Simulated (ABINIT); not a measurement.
# KSnCl3 (Pm-3m): zone-centre phonons

Which modes does KSnCl3 (Pm-3m) have at the zone centre?

Program: ABINIT 10.8.3. Level of theory: DFT PBEsol, scalar-relativistic, plane waves, PseudoDojo norm-conserving pseudopotentials. Results are calculated unless marked as measured.

The structure was built from a prototype and need not be the compound's stable phase.

### Step 1. The structure

It takes space group Pm-3m (No. 221, cubic). Conventional cell: a = 5.316 Å, b = 5.316 Å, c = 5.316 Å, α = 90.00°, β = 90.00°, γ = 90.00°. K has 12 Cl at 3.76 Å nearest. Nearest to Sn lie 6 Cl at 2.66 Å. Nearest to Cl lie 2 Sn at 2.66 Å and 4 K at 3.76 Å. Farther neighbours and most contacts between anions are not listed.

### Step 2. A probe with smearing

A first run with smearing and empty bands tells whether the crystal has a gap, which decides between fixed occupations and smearing later on.

probe.abi reads:

```
# ground state
tolvrs 1.0d-08
prtden 1
prtwf 1

# basis, mesh and filling
ecut 33.0
ngkpt 4 4 4
nshiftk 1
shiftk 0.0 0.0 0.0
istwfk *1
occopt 7
tsmear 0.005
nband 31
nstep 100
diemac 9.0
prtebands 0
prtgsr 0
useylm 1

# cell and atoms
acell 10.04502819 10.04502819 10.04502819
rprim 
    1.0 0.0 0.0
    0.0 1.0 0.0
    0.0 0.0 1.0
ntypat 3
znucl 19 50 17
natom 5
typat 1 2 3 3 3
xred 
    0.0 0.0 0.0
    0.5 0.5 0.5
    0.5 0.5 0.0
    0.5 0.0 0.5
    0.0 0.5 0.5
pp_dirpath "./pseudo"
pseudos "K.upf, Sn.upf, Cl.upf"
```

Command:

```sh
> OMP_NUM_THREADS=1 mpirun -n 4 abinit probe.abi > probe.log
```

Numbers of over 12 decimals in the logs are rounded to 6 here.

probe.abo, the main output file:

```text
[banners, grids, parts of the stress and lines that vanish by symmetry left out]
- input  file    -> probe.abi
- output file    -> probe.abo
- root for input  files -> probei
[...]
Symmetries : space group Pm -3 m (#221); Bravais cP (primitive cubic)
[...]
mpw =        9228          nfft =      157464          nkpt =          10
[...]
== DATASET  1 ==================================================================
[...]
cutoff_energies: {ecut:  33.0, pawecutdg:  -1.0, }
[...]
ETOT  1  -157.66339996260    -1.577E+02 2.452E-01 1.600E+02
 ETOT  2  -157.93156542471    -2.682E-01 3.831E-03 3.604E+01
 ETOT  3  -157.93963778059    -8.072E-03 2.892E-03 3.557E+00
 ETOT  4  -157.93974921023    -1.114E-04 1.350E-03 2.044E-01
 ETOT  5  -157.93976145959    -1.225E-05 9.647E-04 5.514E-02
[...]
ETOT  9  -157.93976478329    -9.208E-10 6.287E-04 6.135E-07
 ETOT 10  -157.93976478335    -6.150E-11 4.424E-04 6.075E-09
 At SCF step   10       vres2   =  6.08E-09 < tolvrs=  1.00E-08 =>converged.
[...]
sigma(1 1)= -1.00231884E-04  sigma(3 2)=  0.00000000E+00
  sigma(2 2)= -1.00231884E-04  sigma(3 1)=  0.00000000E+00
  sigma(3 3)= -1.00231884E-04  sigma(2 1)=  0.00000000E+00
[...]
convergence: {deltae: -6.150E-11, res2:  6.075E-09, residm:  4.424E-04, diffor: null, }
etotal    :  -1.57939765E+02
[...]
sigma(1 1)= -1.00231884E-04  sigma(3 2)=  0.00000000E+00
  sigma(2 2)= -1.00231884E-04  sigma(3 1)=  0.00000000E+00
  sigma(3 3)= -1.00231884E-04  sigma(2 1)=  0.00000000E+00
[...]
- sigma(1 1)= -2.94892383E+00  sigma(3 2)=  0.00000000E+00
- sigma(2 2)= -2.94892383E+00  sigma(3 1)=  0.00000000E+00
- sigma(3 3)= -2.94892383E+00  sigma(2 1)=  0.00000000E+00
[...]
fcart     -0.0000000000E+00 -0.0000000000E+00 -0.0000000000E+00
           strten     -1.0023188374E-04 -1.0023188374E-04 -1.0023188374E-04
================================================================================

[key lines of the parts left out:]
pressure_GPa:   2.9489E+00
```

It took 46 s on 4 MPI ranks of Arm Neoverse V1, shared host.

This step gave:

| Property | Result |
| --- | --- |
| volume per atom | 30.04 Å³ |
| pressure | 2.949 GPa |
| gap on the k-mesh | 0 eV |

No gap opens on this mesh, so smearing is kept; the printed pressure holds the stress of the finite basis too.

### Step 3. Rough relaxation

The typed start is rough, so a first relaxation with smearing and loose thresholds takes it towards rest cheaply.

prerelax.abi reads:

```
# relaxation
ionmov 2
optcell 2
dilatmx 1.15
chkdilatmx 0
ntime 40
tolmxf 3.0d-04
tolvrs 1.0d-10
prtwf 0
prtden 0
chksymtnons 0

# basis, mesh and filling
ecut 33.0
ecutsm 3.0
ngkpt 4 4 4
nshiftk 1
shiftk 0.0 0.0 0.0
istwfk *1
occopt 7
tsmear 0.005
nband 31
nstep 100
diemac 1000000.0
prtebands 0
prtgsr 0
useylm 1

# cell and atoms
acell 10.04502819 10.04502819 10.04502819
rprim 
    1.0 0.0 0.0
    0.0 1.0 0.0
    0.0 0.0 1.0
ntypat 3
znucl 19 50 17
natom 5
typat 1 2 3 3 3
xred 
    0.0 0.0 0.0
    0.5 0.5 0.5
    0.5 0.5 0.0
    0.5 0.0 0.5
    0.0 0.5 0.5
pp_dirpath "./pseudo"
pseudos "K.upf, Sn.upf, Cl.upf"
```

Command:

```sh
> OMP_NUM_THREADS=1 mpirun -n 4 abinit prerelax.abi > prerelax.log
```

prerelax.abo, the main output file:

```text
[banners, grids, parts of the stress and lines that vanish by symmetry left out]
- input  file    -> prerelax.abi
- output file    -> prerelax.abo
- root for input  files -> prerelaxi
[...]
Symmetries : space group Pm -3 m (#221); Bravais cP (primitive cubic)
[...]
mpw =       14012          nfft =      216000          nkpt =          10
[...]
== DATASET  1 ==================================================================
[...]
cutoff_energies: {ecut:  33.0, pawecutdg:  -1.0, }
[...]
ETOT  1  -157.65309589328    -1.577E+02 2.403E-01 2.111E+02
 ETOT  2  -157.93310114968    -2.800E-01 9.434E-03 3.720E+01
 ETOT  3  -157.93907689594    -5.976E-03 2.770E-03 5.960E+00
 ETOT  4  -157.93918454425    -1.076E-04 2.488E-03 6.872E-01
 ETOT  5  -157.93919704487    -1.250E-05 2.182E-03 2.058E-01
[...]
At SCF step   12       vres2   =  8.02E-11 < tolvrs=  1.00E-10 =>converged.
[...]
ETOT 12  -157.94456797389    -1.648E-12 8.841E-09 1.827E-11
 At SCF step   12       vres2   =  1.83E-11 < tolvrs=  1.00E-10 =>converged.
[...]
sigma(1 1)= -4.65357540E-07  sigma(3 2)=  0.00000000E+00
  sigma(2 2)= -4.65357540E-07  sigma(3 1)=  0.00000000E+00
  sigma(3 3)= -4.65357540E-07  sigma(2 1)=  0.00000000E+00
[...]
convergence: {deltae: -1.648E-12, res2:  1.827E-11, residm:  8.841E-09, diffor: null, }
etotal    :  -1.57944568E+02
[...]
At Broyd/MD step   4, gradients are converged :
[...]
sigma(1 1)= -4.65357540E-07  sigma(3 2)=  0.00000000E+00
  sigma(2 2)= -4.65357540E-07  sigma(3 1)=  0.00000000E+00
  sigma(3 3)= -4.65357540E-07  sigma(2 1)=  0.00000000E+00
[...]
- sigma(1 1)= -1.36912915E-02  sigma(3 2)=  0.00000000E+00
- sigma(2 2)= -1.36912915E-02  sigma(3 1)=  0.00000000E+00
- sigma(3 3)= -1.36912915E-02  sigma(2 1)=  0.00000000E+00
[...]
fcart     -0.0000000000E+00 -0.0000000000E+00 -0.0000000000E+00
           strten     -4.6535753960E-07 -4.6535753960E-07 -4.6535753960E-07
================================================================================

[key lines of the parts left out:]
pressure_GPa:   1.3691E-02
Total energy (etotal) [Ha]= -1.57944567973888E+02
```

It took 4.7 min on 4 MPI ranks; 19 min of CPU time.

Step by step:

```
step  energy less that of the first step (eV)  largest force (eV/Å)  volume (Å³)
   1                                   0.0000                0.0000       150.20
   2                                  -0.0258                0.0000       151.62
   3                                  -0.1448                0.0000       164.87
   4                                  -0.1460                0.0000       166.34
```

| conventional cell, symmetrised | before | after | change |
| --- | --- | --- | --- |
| a (Å) | 5.316 | 5.500 | +3.5 % |
| b (Å) | 5.316 | 5.500 | +3.5 % |
| c (Å) | 5.316 | 5.500 | +3.5 % |
| volume (Å³/atom) | 30.04 | 33.27 | +10.7 % |

Final coordinates:

```xyz
5
Lattice="5.4996 0.0000 0.0000 0.0000 5.4996 0.0000 0.0000 0.0000 5.4996" Properties=species:S:1:pos:R:3 pbc="T T T"
K     0.0000    0.0000    0.0000
Sn    2.7498    2.7498    2.7498
Cl    2.7498    2.7498    0.0000
Cl    2.7498    0.0000    2.7498
Cl    0.0000    2.7498    2.7498
```

This step gave:

```
volume per atom   : 33.27 Å³
pressure          : 0.01369 GPa
gap on the k-mesh : 0.5570 eV
```

The volume changes by +10.7 % in this run and stands +10.7 % from the first cell.

### Step 4. Relaxing the cell and atoms

The harmonic expansion needs vanishing forces, and a free crystal bears no stress, so cell and atoms are brought to rest. Stress is more sensitive to the basis than forces are: the last 3 Ha under the cutoff are smoothed with ecutsm, and the cutoff is raised above that of the later runs.

relax.abi reads:

```
# relaxation
ionmov 2
optcell 2
dilatmx 1.08
ntime 40
tolmxf 1.0d-05
tolvrs 1.0d-14
prtwf 0
prtden 0
chksymtnons 0

# basis, mesh and filling
ecut 41.0
ecutsm 3.0
ngkpt 4 4 4
nshiftk 1
shiftk 0.0 0.0 0.0
istwfk *1
occopt 7
tsmear 0.01
nband 31
nstep 100
diemac 1000000.0
prtebands 0
prtgsr 0
useylm 1

# cell and atoms
acell 10.39269524 10.39269524 10.39269524
rprim 
    1.0 0.0 0.0
    0.0 1.0 0.0
    0.0 0.0 1.0
ntypat 3
znucl 19 50 17
natom 5
typat 1 2 3 3 3
xred 
    0.0 0.0 0.0
    0.5 0.5 0.5
    0.5 0.5 0.0
    0.5 0.0 0.5
    0.0 0.5 0.5
pp_dirpath "./pseudo"
pseudos "K.upf, Sn.upf, Cl.upf"
```

Command:

```sh
> OMP_NUM_THREADS=1 mpirun -n 4 abinit relax.abi > relax.log
```

relax.abo, the main output file:

```text
[banners, grids, parts of the stress and lines that vanish by symmetry left out]
- input  file    -> relax.abi
- output file    -> relax.abo
- root for input  files -> relaxi
[...]
Symmetries : space group Pm -3 m (#221); Bravais cP (primitive cubic)
[...]
mpw =       17784          nfft =      373248          nkpt =          10
[...]
== DATASET  1 ==================================================================
[...]
cutoff_energies: {ecut:  41.0, pawecutdg:  -1.0, }
[...]
ETOT  1  -157.37653091216    -1.574E+02 2.965E-01 5.589E+02
 ETOT  2  -157.93279571212    -5.563E-01 7.710E-03 1.328E+02
 ETOT  3  -157.94518883111    -1.239E-02 2.081E-03 1.790E+01
 ETOT  4  -157.94535872376    -1.699E-04 2.367E-03 2.046E+00
 ETOT  5  -157.94537237117    -1.365E-05 1.001E-03 6.821E-01
[...]
At SCF step   16       vres2   =  6.42E-15 < tolvrs=  1.00E-14 =>converged.
[...]
sigma(1 1)=  2.33509209E-07  sigma(3 2)=  0.00000000E+00
  sigma(2 2)=  2.33509209E-07  sigma(3 1)=  0.00000000E+00
  sigma(3 3)=  2.33509209E-07  sigma(2 1)=  0.00000000E+00
[...]
convergence: {deltae:  3.268E-12, res2:  6.422E-15, residm:  1.441E-04, diffor: null, }
etotal    :  -1.57945380E+02
[...]
ETOT  1  -157.94537978855    -1.579E+02 1.276E-04 2.858E-04
[...]
At SCF step   11       vres2   =  4.24E-15 < tolvrs=  1.00E-14 =>converged.
[...]
sigma(1 1)=  2.15646012E-07  sigma(3 2)=  0.00000000E+00
  sigma(2 2)=  2.15646012E-07  sigma(3 1)=  0.00000000E+00
  sigma(3 3)=  2.15646012E-07  sigma(2 1)=  0.00000000E+00
[...]
convergence: {deltae:  2.274E-13, res2:  4.241E-15, residm:  2.468E-05, diffor: null, }
etotal    :  -1.57945380E+02
[...]
ETOT  1  -157.94537845245    -1.579E+02 1.679E-05 4.163E-02
[...]
ETOT 12  -157.94537982869    -1.526E-11 1.536E-06 3.347E-14
 ETOT 13  -157.94537982867     1.580E-11 1.171E-06 3.271E-15
 At SCF step   13       vres2   =  3.27E-15 < tolvrs=  1.00E-14 =>converged.
[...]
sigma(1 1)= -4.77200788E-11  sigma(3 2)=  0.00000000E+00
  sigma(2 2)= -4.77200779E-11  sigma(3 1)=  0.00000000E+00
  sigma(3 3)= -4.77200757E-11  sigma(2 1)=  0.00000000E+00
[...]
convergence: {deltae:  1.580E-11, res2:  3.271E-15, residm:  1.171E-06, diffor: null, }
etotal    :  -1.57945380E+02
[...]
At Broyd/MD step   3, gradients are converged :
[...]
sigma(1 1)= -4.77200788E-11  sigma(3 2)=  0.00000000E+00
  sigma(2 2)= -4.77200779E-11  sigma(3 1)=  0.00000000E+00
  sigma(3 3)= -4.77200757E-11  sigma(2 1)=  0.00000000E+00
[...]
- sigma(1 1)= -1.40397319E-06  sigma(3 2)=  0.00000000E+00
- sigma(2 2)= -1.40397316E-06  sigma(3 1)=  0.00000000E+00
- sigma(3 3)= -1.40397310E-06  sigma(2 1)=  0.00000000E+00
[...]
fcart     -0.0000000000E+00 -0.0000000000E+00 -0.0000000000E+00
           strten     -4.7720078757E-11 -4.7720077889E-11 -4.7720075721E-11
================================================================================

[key lines of the parts left out:]
pressure_GPa:   1.4040E-06
Total energy (etotal) [Ha]= -1.57945379828670E+02
```

The job ended after 5.2 min (4 MPI ranks; 21 min of CPU time).

Little changed from the start: no atom moved by 0.005 Å and no cell edge by 0.1 %.

Numbers from this step:

```
volume per atom   : 33.26 Å³
pressure          : 1.40e-6 GPa
gap on the k-mesh : 0.5559 eV
```

The volume changes by -0.0 % in this run and stands +10.7 % from the first cell.

### Step 5. Ground state

The response is built on these wavefunctions, so the potential is converged far more tightly than an energy would need. Smearing stays on, as the first look found no gap above 0.3 eV.

gs.abi reads:

```
# ground state
tolvrs 1.0d-16
prtden 1
prtwf 1

# basis, mesh and filling
ecut 33.0
ngkpt 4 4 4
nshiftk 1
shiftk 0.0 0.0 0.0
istwfk *1
occopt 7
tsmear 0.01
nband 31
nstep 100
diemac 1000000.0
prtebands 0
prtgsr 0
useylm 1

# cell and atoms
acell 10.39174378 10.39174378 10.39174378
rprim 
    1.0 0.0 0.0
    0.0 1.0 0.0
    0.0 0.0 1.0
ntypat 3
znucl 19 50 17
natom 5
typat 1 2 3 3 3
xred 
    0.0 0.0 0.0
    0.5 0.5 0.5
    0.5 0.5 0.0
    0.5 0.0 0.5
    0.0 0.5 0.5
pp_dirpath "./pseudo"
pseudos "K.upf, Sn.upf, Cl.upf"
```

Command:

```sh
> OMP_NUM_THREADS=1 mpirun -n 4 abinit gs.abi > gs.log
```

gs.abo, the main output file:

```text
[banners, grids, parts of the stress and lines that vanish by symmetry left out]
- input  file    -> gs.abi
- output file    -> gs.abo
- root for input  files -> gsi
[...]
Symmetries : space group Pm -3 m (#221); Bravais cP (primitive cubic)
[...]
mpw =       10192          nfft =      157464          nkpt =          10
[...]
== DATASET  1 ==================================================================
[...]
cutoff_energies: {ecut:  33.0, pawecutdg:  -1.0, }
[...]
ETOT  1  -157.41964755998    -1.574E+02 3.270E-01 2.129E+02
 ETOT  2  -157.93730122289    -5.177E-01 1.608E-02 4.157E+01
 ETOT  3  -157.94495703308    -7.656E-03 2.959E-03 7.318E+00
 ETOT  4  -157.94513178552    -1.748E-04 4.709E-03 7.551E-01
 ETOT  5  -157.94514352793    -1.174E-05 1.013E-03 2.864E-01
[...]
ETOT 17  -157.94515064331    -3.951E-12 4.449E-05 6.051E-16
 ETOT 18  -157.94515064331    -6.310E-12 5.379E-05 4.848E-17
 At SCF step   18       vres2   =  4.85E-17 < tolvrs=  1.00E-16 =>converged.
[...]
sigma(1 1)=  4.13876175E-06  sigma(3 2)=  0.00000000E+00
  sigma(2 2)=  4.13876175E-06  sigma(3 1)=  0.00000000E+00
  sigma(3 3)=  4.13876175E-06  sigma(2 1)=  0.00000000E+00
[...]
convergence: {deltae: -6.310E-12, res2:  4.848E-17, residm:  5.379E-05, diffor: null, }
etotal    :  -1.57945151E+02
[...]
sigma(1 1)=  4.13876175E-06  sigma(3 2)=  0.00000000E+00
  sigma(2 2)=  4.13876175E-06  sigma(3 1)=  0.00000000E+00
  sigma(3 3)=  4.13876175E-06  sigma(2 1)=  0.00000000E+00
[...]
- sigma(1 1)=  1.21766575E-01  sigma(3 2)=  0.00000000E+00
- sigma(2 2)=  1.21766575E-01  sigma(3 1)=  0.00000000E+00
- sigma(3 3)=  1.21766575E-01  sigma(2 1)=  0.00000000E+00
[...]
fcart     -0.0000000000E+00 -0.0000000000E+00 -0.0000000000E+00
           strten      4.1387617521E-06  4.1387617521E-06  4.1387617521E-06
================================================================================

[key lines of the parts left out:]
pressure_GPa:  -1.2177E-01
```

The job ended after 72 s (4 MPI ranks).

This step gave:

| Property | Result |
| --- | --- |
| pressure | -0.1218 GPa |

The cell stands at -0.12 GPa: the relaxation ran with a smoothed and higher cutoff, and the difference is a stress of the finite basis.

(Continued in part 2 of 4.)

[Host names and launcher messages were left out of these logs when they were recorded.]

[Logs are printed without paths, hosts, clocks, repeated set-up lines and the standing remarks that a program may print on its own settings, such as how far it seeks lower states.]

[Hosts, paths, dates, database ids (printed as entryN), source tags and the programs' standing remarks are cut or masked in the printed files.]
